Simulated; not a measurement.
# How the conductance of Ti/MgO/Al changes with thickness, part 4 of 6

How fast does the current through Ti/MgO/Al fall with each added layer? The lower electrode is Ti hcp(0001), the upper one Al fcc(111); the barrier is MgO rock salt(111) (O and Mg faces). In the first transport cell, after relaxation, the nearest pair of electrode and barrier is Ti–O at 1.83 Å, along the normal, at the lower face and Al–Mg at 2.95 Å, at a slant, at the upper one. All share a net of side 2.93 Å, which strains the lower electrode by +0.0 %, the upper one by +2.6 % and the barrier by -2.5 %, against typed lattice constants near PBE's. The first steps treat the bulk electrodes alone.

PBE DFT, plane waves, PAW files (the session's first sound run).

So far, transmission at the Fermi level (a spin, zone mean): step 5 (transmission over a wide range of energy) 0.00105. Also channels of the lower lead: step 5 0.593.

## Step 6: Conductance on a fine mesh, atomic planes in the barrier 4, gap between the electrodes 7.86 Å

Level of this step: PBE DFT, plane waves, PAW files; ballistic transmission by layer matching between semi-infinite leads.

System of this step: Ti/MgO/Al. The cell holds 23 atoms: 11 Ti, 2 O, 2 Mg and 8 Al. Cell: a = 2.930 Å, b = 2.930 Å, c = 61.174 Å, α = 90.0°, β = 90.0°, γ = 120.0°. Regions: left electrode, 11 atoms (11 Ti); barrier, 4 atoms (2 O and 2 Mg); right electrode, 8 atoms (8 Al). Vacuum lies along c.

The conductance needs T(E) within ten thermal energies of the Fermi level, on steps under 1.5 kT, and a finer mesh (36×36), since the current can rest on few wavevectors.

input.yaml reads:

```yaml
crystal:
  lattice:
    - [2.93, 0.0, 0.0]
    - [-1.465, 2.5374544331, 0.0]
    - [0.0, 0.0, 61.1743432001]
  atoms:
    - { symbol: Ti, position: [0.0, 0.0, 0.1144270561] }
    - { symbol: Ti, position: [0.33333333, 0.66666667, 0.1525712916] }
    - { symbol: Ti, position: [0.0, 0.0, 0.1907155271] }
    - { symbol: Ti, position: [0.33333333, 0.66666667, 0.2288597626] }
    - { symbol: Ti, position: [0.0, 0.0, 0.2670039982] }
    - { symbol: Ti, position: [0.33333333, 0.66666667, 0.3051482337] }
    - { symbol: Ti, position: [0.0, 0.0, 0.3432924692] }
    - { symbol: Ti, position: [0.33333333, 0.66666667, 0.3814367047] }
    - { symbol: Ti, position: [0.0, 0.0, 0.4195809403] }
    - { symbol: Ti, position: [0.33333333, 0.66666667, 0.4577251758] }
    - { symbol: Ti, position: [0.0, 0.0, 0.4960332583] }
    - { symbol: O, position: [0.0, 0.0, 0.5260248151] }
    - { symbol: Mg, position: [0.33333333, 0.66666667, 0.544038459] }
    - { symbol: O, position: [0.66666667, 0.33333333, 0.5652191147] }
    - { symbol: Mg, position: [0.0, 0.0, 0.5850337218] }
    - { symbol: Al, position: [0.33333333, 0.66666667, 0.6245764544] }
    - { symbol: Al, position: [0.66666667, 0.33333333, 0.6615739326] }
    - { symbol: Al, position: [0.0, 0.0, 0.6989071011] }
    - { symbol: Al, position: [0.33333333, 0.66666667, 0.7362402697] }
    - { symbol: Al, position: [0.66666667, 0.33333333, 0.7735734382] }
    - { symbol: Al, position: [0.0, 0.0, 0.8109066068] }
    - { symbol: Al, position: [0.33333333, 0.66666667, 0.8482397754] }
    - { symbol: Al, position: [0.66666667, 0.33333333, 0.8855729439] }
kpoints:
  mp_grid: { grid: [12, 12, 1] }
scf:
  occupations: { method: fermi_dirac, width: 0.1 }
  max_iter: 150
hamiltonian:
  xc: pbe
output:
  transmission:
    kmesh: [36, 36]
    e_range: [-0.26, 0.27]
    de: 0.0375
    leads: [[4, 6], [19, 20]]
```

On the command line:

```bash
$ dft run input.yaml --threads 4 --pin off --max-ram 12288MiB --backend cpu --events-out ev --progress --plain --runs-dir out
```

Numbers of over 12 decimals in the logs are rounded to 6 here.

Output:

```text
[...]
Crystal: 23 atoms, lattice volume = 454.815 Å³
Basis set: ecut = 420 eV, 8773 PW (Γ)
Bands: 117, of which v1, the nominal top of the filled ones, is band 94 counted from 1 (93 counted from 0)
Symmetry: 6 space group operations
[...]
k-points: 19 of 144 (time reversal used)
[...]
SCF iter   1: F=—  HF=-36782.930070 eV  |F-HF|=—  |Δ(HF+E_count)|=         —  Δρ=1.90e-2  dr2=2.79e2  ethr=1.77e-3  ⟨swp⟩=10.5  Hψ=9851  notcnv=0
[...]
SCF iter   9: F=-36782.337025 eV  HF=-36782.337025 eV  |F-HF|=1.96e-8  |Δ(HF+E_count)|=   1.71e-8  Δρ=1.46e-6  dr2=3.33e-8  ethr=5.32e-11  ⟨swp⟩=18.9  Hψ=7483  notcnv=0
the search or the solves at the SCF's close seem to have found levels that the self-consistency loop had missed (the run counts 2). By its estimate they hold 7.44e-11 electrons. The energies and the density leave them out; if the run goes on with those levels, later outputs use occupations computed again with them
SCF 1 converged in 9 iterations: F = -36782.337025 eV  dr2 = 3.33e-8
[...]
transmission: 537 of 5334 steps passed
transmission: 1067 of 5334 steps passed
[...]
transmission: 5334 of 5334 steps passed
SCF converged after 9 iterations
Free energy (F): -36782.337025 eV
[...]
Internal energy: -36781.751037 eV  (E = F + TS)
E sigma→0 (E₀):  -36782.044031 eV
Entropy (-TS):   -0.585989 eV (-25.478 meV/atom)
Fermi energy:    8.058834 eV
[...]
--- Band table (eV; the first three rows and the last of 19) ---
  k-point 0: bands = [... 90 lower, 8.6302, 8.6572, 8.7208, 8.7246, 8.7246, 8.7348, 8.7348, 8.7814, ... 19 higher]
  k-point 1: bands = [... 90 lower, 8.4874, 8.5333, 8.5449, 8.5789, 8.6252, 8.6986, 8.7296, 8.7472, ... 19 higher]
  k-point 2: bands = [... 90 lower, 8.1190, 8.1598, 8.2648, 8.3509, 8.4302, 8.5568, 8.6441, 8.7437, ... 19 higher]
  k-point 18: bands = [... 90 lower, 6.8974, 6.9252, 6.9684, 6.9770, 7.3777, 7.4716, 7.6038, 7.6073, ... 19 higher]
--- Transmission ---
  basis      : 61 plane waves across, 42 finite elements along
  points     : 127, standing for a mesh of 36 x 36
  filling    : by the input's occupations and mesh, since the crystals that have channels conduct as metals do. If one of these is a semiconductor, that mesh has misplaced its level
[...]
filled         : 35.5 meV under the level at which it is neutral
    channels       : 6.666667e-1 a spin
    conductance    : 6.8109e14 S/m² at 300 K; may be off by some 0.0 % by where its bands' edges are placed, 5.0 % from the k-mesh, 4.2 % from the distance to neutral
    slowest decay  : 0.0250 /Å at (0.2222, 0.2222)
[...]
filled         : 25.1 meV over the level at which it is neutral
    channels       : 1.352623e0 a spin
[...]
slowest decay  : 0.0389 /Å at (0.3056, 0.3056)
  junction   : crystal 0 to crystal 1, 19.14 to 45.48 Å
    transmission   : 9.728352e-3 a spin
    conductance    : 9.9214e12 S/m² at 300 K (8.8221e12 on every other point, 9.9335e12 on every other energy)
    error estimate : 0.1 % from the energy spacing and 0.5 % from band edges of the leads and from resonances (wavevectors taken as independent; lower de), 9.6 % from the k-mesh, 15.2 % from the steps of its leads' Hamiltonians or their offsets (lay more layers), 3.7 % from the distance to neutral
    resistance     : 9.9703e-2 Ω µm² beyond half of each lead's own
```

Elapsed: 1.9 min, on 4 threads of Intel Xeon Platinum 8488C (Sapphire Rapids), shared host; peak memory 1.8 GiB.

This step gave:

```
free energy                                         : -36782.3370 eV
Fermi energy                                        : 8.059 eV
transmission at the Fermi level (a spin, zone mean) : 0.009728
channels of the lower lead                          : 0.6667
channels of the upper lead                          : 1.353
ballistic conductance of the lower lead             : 6.81e14 S/m²
ballistic conductance of the upper lead             : 1.41e15 S/m²
junction conductance                                : 9.92e12 S/m²
error estimates by source, in the log's order       : 0.1, 0.5, 9.6, 15.2, 3.7 %
resistance-area product beyond the leads            : 0.09970 Ω um²
```

One spin. The transmission, zone mean by energy, zero at the Fermi level:

| energy (eV) | transmission, zone mean |
| --- | --- |
| -0.260 | 0.00797 |
| -0.223 | 0.00776 |
| -0.185 | 0.00804 |
| -0.147 | 0.00873 |
| -0.110 | 0.00852 |
| -0.072 | 0.00886 |
| -0.035 | 0.00919 |
| 0.003 | 0.00973 |
| 0.040 | 0.00938 |
| 0.077 | 0.0100 |
| 0.115 | 0.0108 |
| 0.152 | 0.0114 |
| 0.190 | 0.0118 |
| 0.228 | 0.0170 |
| 0.265 | 0.0134 |

One spin. The open channels, zone mean by energy, zero at the Fermi level:

| energy (eV) | lower lead | upper lead |
| --- | --- | --- |
| -0.260 | 0.486 | 1.28 |
| -0.223 | 0.514 | 1.29 |
| -0.185 | 0.573 | 1.28 |
| -0.147 | 0.605 | 1.30 |
| -0.110 | 0.573 | 1.31 |
| -0.072 | 0.596 | 1.31 |
| -0.035 | 0.637 | 1.33 |
| 0.003 | 0.667 | 1.35 |
| 0.040 | 0.681 | 1.36 |
| 0.077 | 0.699 | 1.38 |
| 0.115 | 0.755 | 1.42 |
| 0.152 | 0.843 | 1.41 |
| 0.190 | 0.940 | 1.40 |
| 0.228 | 0.991 | 1.42 |
| 0.265 | 1.05 | 1.45 |

Transmission over k1 and k2. At 0.0025 eV from the Fermi level.

Values, 12 rows by 16 columns, each cell a mean:
```
0.000 0.000 0.000 0.000 0.000 0.000 0.000 0.000 0.000 0.000 0.002 0.008 0.004 0.006 0.005 0.000
0.000 0.000 0.000 0.000 0.000 0.000 0.000 0.000 0.000 0.000 0.001 0.007 0.005 0.001 0.006 0.006
0.001 0.000 0.000 0.000 0.000 0.000 0.000 0.000 0.000 0.000 0.000 0.002 0.003 0.003 0.004 0.004
0.001 0.000 0.000 0.000 0.003 0.027 0.049 0.035 0.014 0.000 0.000 0.000 0.001 0.005 0.007 0.008
0.000 0.000 0.000 0.000 0.014 0.063 0.077 0.082 0.067 0.053 0.009 0.000 0.000 0.000 0.000 0.000
0.000 0.000 0.000 0.000 0.006 0.044 0.081 0.077 0.074 0.079 0.045 0.007 0.000 0.000 0.000 0.000
0.000 0.000 0.000 0.000 0.000 0.016 0.063 0.082 0.078 0.085 0.065 0.040 0.000 0.000 0.000 0.000
0.001 0.002 0.001 0.000 0.000 0.000 0.014 0.044 0.056 0.067 0.045 0.041 0.000 0.000 0.000 0.000
0.005 0.007 0.008 0.004 0.000 0.000 0.000 0.000 0.015 0.034 0.027 0.006 0.000 0.000 0.000 0.000
0.004 0.003 0.000 0.001 0.005 0.001 0.000 0.000 0.000 0.000 0.000 0.000 0.000 0.000 0.000 0.000
0.001 0.007 0.005 0.001 0.008 0.006 0.000 0.000 0.000 0.000 0.000 0.000 0.000 0.000 0.000 0.000
0.000 0.001 0.004 0.004 0.005 0.004 0.000 0.000 0.000 0.000 0.000 0.001 0.001 0.000 0.000 0.000
```
Columns: k1 (b1) from -0.5 to 0.472; rows upwards: k2 (b2) from -0.5 to 0.472.

G = 9.9e12 S/m² (1/G = 0.101 Ω µm²). The largest error estimate is 15 %, from the leads' potential steps. In the worse lead the potential repeats within 14 meV, which the program lets pass, though it still puts 15 % of error on the junction's conductance through them. By hand, Landauer's formula with T at one energy: G = (e²/h) ΣT / A = 3.874e-5 S × 0.0195 / 7.435 Å² = 1.0e13 S/m², with T summed over both spins. The printed value averages T over the Fermi window and is 0.98 times this.

## Step 7: Conductance, 25 atoms

System of this step: Ti/MgO/Al. The cell holds 25 atoms: 11 Ti, 3 O, 3 Mg and 8 Al. Cell: a = 2.930 Å, b = 2.930 Å, c = 63.651 Å, α = 90.0°, β = 90.0°, γ = 120.0°. Regions: left electrode, 11 atoms (11 Ti); barrier, 6 atoms (3 O and 3 Mg); right electrode, 8 atoms (8 Al). Vacuum lies along c.

Barrier layers are added or taken out in the middle, and the relaxed faces stay.

input.yaml reads:

```yaml
crystal:
  lattice:
    - [2.93, 0.0, 0.0]
    - [-1.465, 2.5374544331, 0.0]
    - [0.0, 0.0, 63.6505917987]
  atoms:
    - { symbol: Ti, position: [0.0, 0.0, 0.1099754111] }
    - { symbol: Ti, position: [0.33333333, 0.66666667, 0.1466356917] }
    - { symbol: Ti, position: [0.0, 0.0, 0.1832959723] }
    - { symbol: Ti, position: [0.33333333, 0.66666667, 0.2199562529] }
    - { symbol: Ti, position: [0.0, 0.0, 0.2566165335] }
    - { symbol: Ti, position: [0.33333333, 0.66666667, 0.293276814] }
    - { symbol: Ti, position: [0.0, 0.0, 0.3299370946] }
    - { symbol: Ti, position: [0.33333333, 0.66666667, 0.3665973752] }
    - { symbol: Ti, position: [0.0, 0.0, 0.4032576558] }
    - { symbol: Ti, position: [0.33333333, 0.66666667, 0.4399179364] }
    - { symbol: Ti, position: [0.0, 0.0, 0.4767356897] }
    - { symbol: O, position: [0.0, 0.0, 0.5055604616] }
    - { symbol: Mg, position: [0.33333333, 0.66666667, 0.5228733067] }
    - { symbol: O, position: [0.66666667, 0.33333333, 0.5432299548] }
    - { symbol: Mg, position: [0.0, 0.0, 0.5618760916] }
    - { symbol: O, position: [0.33333333, 0.66666667, 0.5821337345] }
    - { symbol: Mg, position: [0.66666667, 0.33333333, 0.6011774784] }
    - { symbol: Al, position: [0.0, 0.0, 0.6391818493] }
    - { symbol: Al, position: [0.33333333, 0.66666667, 0.6747399857] }
    - { symbol: Al, position: [0.66666667, 0.33333333, 0.7106207529] }
    - { symbol: Al, position: [0.0, 0.0, 0.7465015201] }
    - { symbol: Al, position: [0.33333333, 0.66666667, 0.7823822873] }
    - { symbol: Al, position: [0.66666667, 0.33333333, 0.8182630545] }
    - { symbol: Al, position: [0.0, 0.0, 0.8541438217] }
    - { symbol: Al, position: [0.33333333, 0.66666667, 0.8900245889] }
kpoints:
  mp_grid: { grid: [12, 12, 1] }
scf:
  occupations: { method: fermi_dirac, width: 0.1 }
  max_iter: 150
hamiltonian:
  xc: pbe
output:
  transmission:
    kmesh: [36, 36]
    e_range: [-0.26, 0.27]
    de: 0.0375
    leads: [[4, 6], [21, 22]]
```

Output:

```text
[...]
Crystal: 25 atoms, lattice volume = 473.226 Å³
Basis set: ecut = 420 eV, 9153 PW (Γ)
Bands: 127, of which v1, the nominal top of the filled ones, is band 102 counted from 1 (101 counted from 0)
Symmetry: 6 space group operations
[...]
k-points: 19 of 144 (time reversal used)
[...]
SCF iter   1: F=—  HF=-39277.301781 eV  |F-HF|=—  |Δ(HF+E_count)|=         —  Δρ=2.34e-2  dr2=4.67e2  ethr=1.77e-3  ⟨swp⟩=9.2  Hψ=11124  notcnv=0
[...]
SCF iter  10: F=-39276.426657 eV  HF=-39276.426657 eV  |F-HF|=7.46e-9  |Δ(HF+E_count)|=   2.79e-8  Δρ=7.63e-7  dr2=1.17e-8  ethr=4.90e-11  ⟨swp⟩=9.5  Hψ=6135  notcnv=0
SCF 1 converged in 10 iterations: F = -39276.426657 eV  dr2 = 1.17e-8
[...]
transmission: 585 of 5842 steps passed
transmission: 1175 of 5842 steps passed
[...]
transmission: 5842 of 5842 steps passed
SCF converged after 10 iterations
Free energy (F): -39276.426657 eV
[...]
Internal energy: -39275.841585 eV  (E = F + TS)
E sigma→0 (E₀):  -39276.134121 eV
Entropy (-TS):   -0.585072 eV (-23.403 meV/atom)
Fermi energy:    8.192946 eV
[...]
--- Band table (eV; the first three rows and the last of 19) ---
  k-point 0: bands = [... 98 lower, 8.7660, 8.7922, 8.8556, 8.8588, 8.8588, 8.8689, 8.8689, 8.9156, ... 21 higher]
  k-point 1: bands = [... 98 lower, 8.6228, 8.6674, 8.6791, 8.7132, 8.7597, 8.8330, 8.8643, 8.8829, ... 21 higher]
  k-point 2: bands = [... 98 lower, 8.2528, 8.2942, 8.3990, 8.4871, 8.5645, 8.6913, 8.7787, 8.8783, ... 21 higher]
  k-point 18: bands = [... 98 lower, 7.0315, 7.0576, 7.1025, 7.1111, 7.5118, 7.6049, 7.7298, 7.7415, ... 21 higher]
--- Transmission ---
  basis      : 61 plane waves across, 46 finite elements along
  points     : 127, standing for a mesh of 36 x 36
[...]
filled         : 35.4 meV under the level at which it is neutral
    channels       : 6.666667e-1 a spin
[...]
slowest decay  : 0.0248 /Å at (0.2222, 0.2222)
[...]
filled         : 25.9 meV over the level at which it is neutral
    channels       : 1.352623e0 a spin
[...]
slowest decay  : 0.0386 /Å at (0.3056, 0.3056)
  junction   : crystal 0 to crystal 1, 19.14 to 47.96 Å
    transmission   : 1.236354e-3 a spin
[...]
resistance     : 8.0834e-1 Ω µm² beyond half of each lead's own
```

Run time: 2.1 min. Hardware: 4 threads; peak memory 2 GiB.

Numbers from this step:

```yaml
free_energy: -39276.4267 eV
fermi_energy: 8.193 eV
transmission_at_the_fermi_level_a_spin_zone_mean: 0.001236
junction_conductance: 1.24e12 S/m²
error_estimates_by_source_in_the_log_s_order: 1, 1.8, 5.9, 11.9, 4.5 %
resistance_area_product_beyond_the_leads: 0.8083 Ω um²
```

One spin. Transmission, zone mean against energy, zero at the Fermi level:

| energy (eV) | transmission, zone mean |
| --- | --- |
| -0.260 | 7.0e-4 |
| -0.223 | 7.2e-4 |
| -0.185 | 7.8e-4 |
| -0.147 | 8.9e-4 |
| -0.110 | 9.3e-4 |
| -0.072 | 0.00103 |
| -0.035 | 0.00112 |
| 0.003 | 0.00124 |
| 0.040 | 0.00125 |
| 0.077 | 0.00124 |
| 0.115 | 0.00127 |
| 0.152 | 0.00131 |
| 0.190 | 0.00127 |
| 0.228 | 0.00175 |
| 0.265 | 0.00122 |

One spin. Open channels, zone mean against energy, zero at the Fermi level:

| energy (eV) | lower lead | upper lead |
| --- | --- | --- |
| -0.260 | 0.486 | 1.28 |
| -0.223 | 0.514 | 1.29 |
| -0.185 | 0.573 | 1.28 |
| -0.147 | 0.605 | 1.30 |
| -0.110 | 0.573 | 1.31 |
| -0.072 | 0.596 | 1.31 |
| -0.035 | 0.637 | 1.34 |
| 0.003 | 0.667 | 1.35 |
| 0.040 | 0.681 | 1.36 |
| 0.077 | 0.699 | 1.38 |
| 0.115 | 0.755 | 1.42 |
| 0.152 | 0.843 | 1.41 |
| 0.190 | 0.940 | 1.40 |
| 0.228 | 0.991 | 1.42 |
| 0.265 | 1.05 | 1.44 |

Transmission over k1 and k2. At 0.0025 eV from the Fermi level.

Values in units of 1e-2, 12 rows by 16 columns, each cell a mean:
```
0.0 0.0 0.0 0.0 0.0 0.0 0.0 0.0 0.0 0.0 0.0 0.0 0.0 0.0 0.0 0.0
0.0 0.0 0.0 0.0 0.0 0.0 0.0 0.0 0.0 0.0 0.0 0.0 0.0 0.0 0.0 0.0
0.0 0.0 0.0 0.0 0.0 0.0 0.0 0.0 0.0 0.0 0.0 0.0 0.0 0.0 0.0 0.0
0.0 0.0 0.0 0.0 0.0 0.2 0.5 0.3 0.1 0.0 0.0 0.0 0.0 0.0 0.0 0.0
0.0 0.0 0.0 0.0 0.1 0.7 1.2 1.3 1.0 0.5 0.1 0.0 0.0 0.0 0.0 0.0
0.0 0.0 0.0 0.0 0.0 0.5 1.3 1.5 1.5 1.3 0.5 0.1 0.0 0.0 0.0 0.0
0.0 0.0 0.0 0.0 0.0 0.1 0.7 1.4 1.5 1.5 0.9 0.3 0.0 0.0 0.0 0.0
0.0 0.0 0.0 0.0 0.0 0.0 0.1 0.4 0.8 1.0 0.6 0.3 0.0 0.0 0.0 0.0
0.0 0.0 0.0 0.0 0.0 0.0 0.0 0.0 0.1 0.3 0.2 0.0 0.0 0.0 0.0 0.0
0.0 0.0 0.0 0.0 0.0 0.0 0.0 0.0 0.0 0.0 0.0 0.0 0.0 0.0 0.0 0.0
0.0 0.0 0.0 0.0 0.0 0.0 0.0 0.0 0.0 0.0 0.0 0.0 0.0 0.0 0.0 0.0
0.0 0.0 0.0 0.0 0.0 0.0 0.0 0.0 0.0 0.0 0.0 0.0 0.0 0.0 0.0 0.0
```
Columns: k1 (b1) from -0.5 to 0.472; rows upwards: k2 (b2) from -0.5 to 0.472.

G = 1.2e12 S/m² (1/G = 0.809 Ω µm²), 0.12 times the step before of this kind. The largest error estimate is 12 %, from the leads' potential steps. In the worse lead the potential repeats within 14 meV, which the program lets pass, though it still puts 12 % of error on the junction's conductance through them.

## Step 8: Conductance, atomic planes in the barrier 8, gap between the electrodes 12.82 Å

System of this step: Ti/MgO/Al. The cell holds 27 atoms: 11 Ti, 4 O, 4 Mg and 8 Al. Its edges and angles: a = 2.930 Å, b = 2.930 Å, c = 66.127 Å, α = 90.0°, β = 90.0°, γ = 120.0°. Regions: left electrode, 11 atoms (11 Ti); barrier, 8 atoms (4 O and 4 Mg); right electrode, 8 atoms (8 Al). Vacuum lies along c.

Barrier layers are added or taken out in the middle, and the relaxed faces stay.

input.yaml reads:

```yaml
crystal:
  lattice:
    - [2.93, 0.0, 0.0]
    - [-1.465, 2.5374544331, 0.0]
    - [0.0, 0.0, 66.1268403973]
  atoms:
    - { symbol: Ti, position: [0.0, 0.0, 0.1058571672] }
    - { symbol: Ti, position: [0.33333333, 0.66666667, 0.141144632] }
    - { symbol: Ti, position: [0.0, 0.0, 0.1764320969] }
    - { symbol: Ti, position: [0.33333333, 0.66666667, 0.2117195617] }
    - { symbol: Ti, position: [0.0, 0.0, 0.2470070265] }
    - { symbol: Ti, position: [0.33333333, 0.66666667, 0.2822944914] }
    - { symbol: Ti, position: [0.0, 0.0, 0.3175819562] }
    - { symbol: Ti, position: [0.33333333, 0.66666667, 0.352869421] }
    - { symbol: Ti, position: [0.0, 0.0, 0.3881568858] }
    - { symbol: Ti, position: [0.33333333, 0.66666667, 0.4234443507] }
    - { symbol: Ti, position: [0.0, 0.0, 0.4588833914] }
    - { symbol: O, position: [0.0, 0.0, 0.4866287635] }
    - { symbol: Mg, position: [0.33333333, 0.66666667, 0.5032932952] }
    - { symbol: O, position: [0.66666667, 0.33333333, 0.5228876489] }
    - { symbol: Mg, position: [0.0, 0.0, 0.5408355447] }
    - { symbol: O, position: [0.33333333, 0.66666667, 0.5603346006] }
    - { symbol: Mg, position: [0.66666667, 0.33333333, 0.5782824964] }
    - { symbol: O, position: [0.0, 0.0, 0.5977815523] }
    - { symbol: Mg, position: [0.33333333, 0.66666667, 0.6161121661] }
    - { symbol: Al, position: [0.66666667, 0.33333333, 0.6526933892] }
    - { symbol: Al, position: [0.0, 0.0, 0.6869199818] }
    - { symbol: Al, position: [0.33333333, 0.66666667, 0.7214571236] }
    - { symbol: Al, position: [0.66666667, 0.33333333, 0.7559942655] }
    - { symbol: Al, position: [0.0, 0.0, 0.7905314073] }
    - { symbol: Al, position: [0.33333333, 0.66666667, 0.8250685491] }
    - { symbol: Al, position: [0.66666667, 0.33333333, 0.859605691] }
    - { symbol: Al, position: [0.0, 0.0, 0.8941428328] }
kpoints:
  mp_grid: { grid: [12, 12, 1] }
scf:
  occupations: { method: fermi_dirac, width: 0.1 }
  max_iter: 150
hamiltonian:
  xc: pbe
output:
  transmission:
    kmesh: [36, 36]
    e_range: [-0.26, 0.27]
    de: 0.0375
    leads: [[4, 6], [23, 24]]
```

Output:

```text
[...]
Crystal: 27 atoms, lattice volume = 491.636 Å³
Basis set: ecut = 420 eV, 9509 PW (Γ)
Bands: 137, of which v1, the nominal top of the filled ones, is band 110 counted from 1 (109 counted from 0)
Symmetry: 6 space group operations
[...]
k-points: 19 of 144 (time reversal used)
[...]
channels       : 6.481481e-1 a spin
[...]
slowest decay  : 0.0104 /Å at (0.1389, 0.0833)
[...]
filled         : 26.2 meV over the level at which it is neutral
    channels       : 1.352623e0 a spin
[...]
slowest decay  : 0.0385 /Å at (0.3056, 0.3056)
  junction   : crystal 0 to crystal 1, 18.20 to 50.44 Å
    transmission   : 1.746040e-4 a spin
[...]
resistance     : 5.7897e0 Ω µm² beyond half of each lead's own
[key lines of the parts left out:]
SCF converged after 10 iterations
Free energy (F): -41770.521527 eV
Fermi energy:    8.316432 eV
```

Elapsed: 2.4 min, on 4 threads; peak memory 2.2 GiB; 8.3 min of CPU time.

G = 1.7e11 S/m² (1/G = 5.79 Ω µm²), 0.14 times the step before of this kind. The largest error estimate is 40 %, from the leads' potential steps. In the worse lead the potential repeats within 53 meV, which the program flags as too much for a lead, so G carries that doubt.

(Part 4 of 6 ends here.)

[Logs are printed without paths, hosts, clocks, repeated set-up lines and the standing remarks that a program may print on its own settings, such as how far it seeks lower states.]

[Hosts, paths, dates, database ids (printed as entryN), source tags and the programs' standing remarks are cut or masked in the printed files.]
